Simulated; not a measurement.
# Dipole repulsion and the coverage dependence of Ba adsorption energy on Au(111)

## Problem

Barium lowers the work function of a metal, which makes it useful on electron emitters. Such a coating lasts only if its atoms stay bound, and the bond to the surface weakens as the layer fills. Each adatom gives up electron charge to the metal and so forms a dipole with its positive end outwards. Parallel dipoles side by side repel. How much of the weakening does this repulsion explain?

Consider Ba on one face of a thin Au(111) slab, in triangular nets with one adatom to nine surface atoms (1/9 monolayer, state 1) and one to four (1/4 monolayer, state 2). The work functions and total energies below are computed with density-functional theory, using the PBE functional.

| quantity | symbol | value | unit | origin |
| --- | --- | --- | --- | --- |
| area of the 1×1 cell | A_1 | 7.208 | Å² | from the measured lattice constant |
| work function of the clean face | φ_0 | 5.161 | eV | computed [1] |
| work function at 1/9 ML | φ_1 | 1.905 | eV | computed [1] |
| work function at 1/4 ML | φ_2 | 1.889 | eV | computed [1] |
| lattice sum Σ 1/r³ over a triangular net, in units of n^(3/2) | S | 8.893 | – | pure number |
| total energy of the clean slab, 1×1 cell | E_clean | −52596.6482 | eV | computed [1] |
| total energy of the cell of 9 surface atoms with one Ba | E_1 | −4.79321137×10⁵ | eV | computed [1] |
| total energy of the cell of 4 surface atoms with one Ba | E_2 | −2.16337681×10⁵ | eV | computed [1] |

[1] Computed: unnamed code, plane-wave DFT, PBE, built-in PAW.

Constants: e^2/4πε_0 = 14.4 eV Å.

(a) Find the dipole of an adatom at each coverage from the change of work function.

(b) Treat the adatoms as polarisable point dipoles above a conductor. Find their repulsion energy at each coverage and the weakening of the bond it predicts.

(c) Find the change of adsorption energy from the total energies, without using the energy of a free Ba atom.

(d) Decide how much of the weakening the dipoles explain, and whether the uncertain dipole of a lone adatom affects the answer.

## Dipoles from the work function

Let μ be the adatom's charge times its height d above the image plane. A sheet of n such dipoles per unit area shifts the work function by the Helmholtz relation

Δφ = −e n μ/ε₀.

With μ in e Å, this gives μ = −Δφ/[4π(e²/4πε₀)n].

At 1/9 monolayer:

n₁ = 1/(9 × 7.208 Å²) = 0.01541 Å⁻²

μ₁ = −(1.905 − 5.161)/(4π × 14.4 × 0.01541) = 3.256/2.789 = 1.17 e Å

At 1/4 monolayer:

n₂ = 1/(4 × 7.208 Å²) = 0.03468 Å⁻²

μ₂ = −(1.889 − 5.161)/(4π × 14.4 × 0.03468) = 3.272/6.276 = 0.521 e Å

The work function hardly changes between the two coverages, so the dipole must fall almost as 1/n. The μ found in this way is the whole change of surface dipole per adatom, including any part that comes from gold atoms shifted by the barium.

## Repulsion of polarisable dipoles

Two adatom charges repel directly, and each is attracted by the other's image. For a separation r much larger than d, what remains is

2μ²/(4πε₀r³).

Summing over the net and sharing each pair between two adatoms gives kμ² per adatom, with

k = S n^(3/2)/(4πε₀).

The field of the neighbours also shrinks each dipole from its lone value μ₀. For a linear polarisability α, the energy to be minimised is

U = (μ − μ₀)²/2α + kμ².

The minimum gives Topping's law and the energy per adatom:

1/μ = (1 + 2αk)/μ₀

U = kμμ₀

Since 1/μ is linear in n^(3/2), the two known dipoles fix the lone one:

μ₀ = (n₂^(3/2) − n₁^(3/2))/(n₂^(3/2)/μ₁ − n₁^(3/2)/μ₂)

μ₀ = 0.004545/(0.005520 − 0.003672) = 0.004545/0.001848 = 2.46 e Å

The repulsion energies follow:

U₁ = 14.4 × 8.893 × 1.17 × 2.46 × 0.01541^(3/2) = 0.705 eV

U₂ = 14.4 × 8.893 × 0.521 × 2.46 × 0.03468^(3/2) = 1.06 eV

ΔU = 1.06 − 0.705 = 0.355 eV

## Adsorption energy without the free atom

Each covered cell contains one Ba atom, so the free-atom energy cancels in the difference:

ΔE_ad = (E₂ − 4E_clean) − (E₁ − 9E_clean) = E₂ − E₁ + 5E_clean

ΔE_ad = (−216337.681 + 479321.137) − 5 × 52596.6482 = 0.215 eV

The positive sign means weaker binding at the higher coverage. The difference also contains the energy of any rearrangement of the gold under the barium. All the decimals must be kept, because the result is a small remainder of very large energies.

| step | symbol | value | unit |
| --- | --- | --- | --- |
| adatoms an area at coverage 1 | n_1 | 0.01541 | Å⁻² |
| dipole an adatom at coverage 1, positive end outwards | μ_1 | 1.17 | e Å |
| adatoms an area at coverage 2 | n_2 | 0.03468 | Å⁻² |
| dipole an adatom at coverage 2, positive end outwards | μ_2 | 0.521 | e Å |
| dipole of a lone adatom, from 1/μ extrapolated in n^(3/2) | μ_0 | 2.46 | e Å |
| dipole repulsion an adatom at coverage 1 | U_1 | 0.705 | eV |
| dipole repulsion an adatom at coverage 2 | U_2 | 1.06 | eV |
| predicted weakening of the bond | ΔU | 0.355 | eV |
| change of adsorption energy from total energies | ΔE_ad | 0.215 | eV |

| quantity | by hand | reference | unit | hand value less reference |
| --- | --- | --- | --- | --- |
| change of adsorption energy | 0.355 | 0.215 (a) | eV | +0.140 |

(a) Full calculation: the total energies in the data.

## What the dipoles explain

The dipole estimate is 1.65 times the change in the PBE total energies, so a repulsion of this kind is strong enough to account for the whole weakening. Its true share is not settled by the comparison, because the gold does not stay flat. In the relaxed cell at 1/4 monolayer, a gold atom of the top layer stands well out of its layer, whereas the model assumes the same flat conductor at both coverages. The lifted atom affects both sides of the comparison: ΔE_ad contains the energy of its displacement and of its altered bonds, and μ₂ contains its effect on the surface dipole.

The numerical error of ΔE_ad is not known either, since the energies are given for only one mesh density, cutoff and slab thickness. E_clean enters five times, so an error in it of 0.140/5 = 0.028 eV, if not shared by the covered cells, would be as large as the whole excess.

Within the model, the uncertain dipole of a lone adatom does not affect the predicted weakening. At the minimum of U, dU/dk = μ². Integrating this with 1/μ linear in k gives

ΔU = μ₁μ₂(k₂ − k₁),

from which μ₀ has dropped out. The separate energies U₁ and U₂ depend on the extrapolation, but their difference needs only the dipoles at the two coverages and a rule for interpolating between them. If the work function were instead taken as constant over the interval, so that μ varied exactly as 1/n, the same integral would be only about a twentieth smaller. Either rule takes the gold surface to be the same throughout the interval.

The point-dipole form makes the estimate somewhat too large. The next term in the pair energy multiplies it by 1 − 3d²/r². For a rough height of 1.5 Å, this removes about a fifth of the nearest-neighbour repulsion at 1/4 monolayer, where the spacing is about 5.8 Å, and about a tenth at 1/9. Distant neighbours are affected less. The predicted weakening falls by roughly 0.05 eV, which still leaves it above the reference.

The remaining gap, of order 0.1 eV, cannot be assigned to one cause from these data. A difference in the arrangement of the gold between the two coverages could produce it, through ΔE_ad, through μ₂ or through both, and so could numerical error. Direct bonding between neighbouring Ba atoms is a further possibility, but nothing computed here separates it from the others. A cleaner comparison would repeat both coverages with the gold atoms held at their clean-surface positions, and take the dipoles and the total energies from those cells.

## A neighbouring quantity

For an unchanged gold surface, the same law predicts the work function at 1/7 monolayer, where Ba can also form a triangular net. By Topping's law, 1/(nμ) is the sum of a term falling as 1/n and one rising as √n. It therefore has a single minimum, which the nearly equal work functions at the two ends place between them. On this law, the work function at 1/7 monolayer lies somewhat below both values used here. Computing it would test linear depolarisation without any use of total energies, but only if the gold is arranged alike at all three coverages. Otherwise a disagreement could come from the gold rather than from the law.

Wall times in the study that this comes from, which may hold more runs than are used here (PBE, cutoff 420 eV), all on 4 threads of Arm Neoverse V1, shared host:

| run | formula | atoms | k-mesh | wall time |
| --- | --- | --- | --- | --- |
| relaxation of atoms | Au | 4 | 12×12×1 | 13 s |
| relaxation of atoms | BaAu36 | 37 | 4×4×1 | 23 min |
| relaxation of atoms and DOS | BaAu16 | 17 | 6×6×1 | 6.6 min |
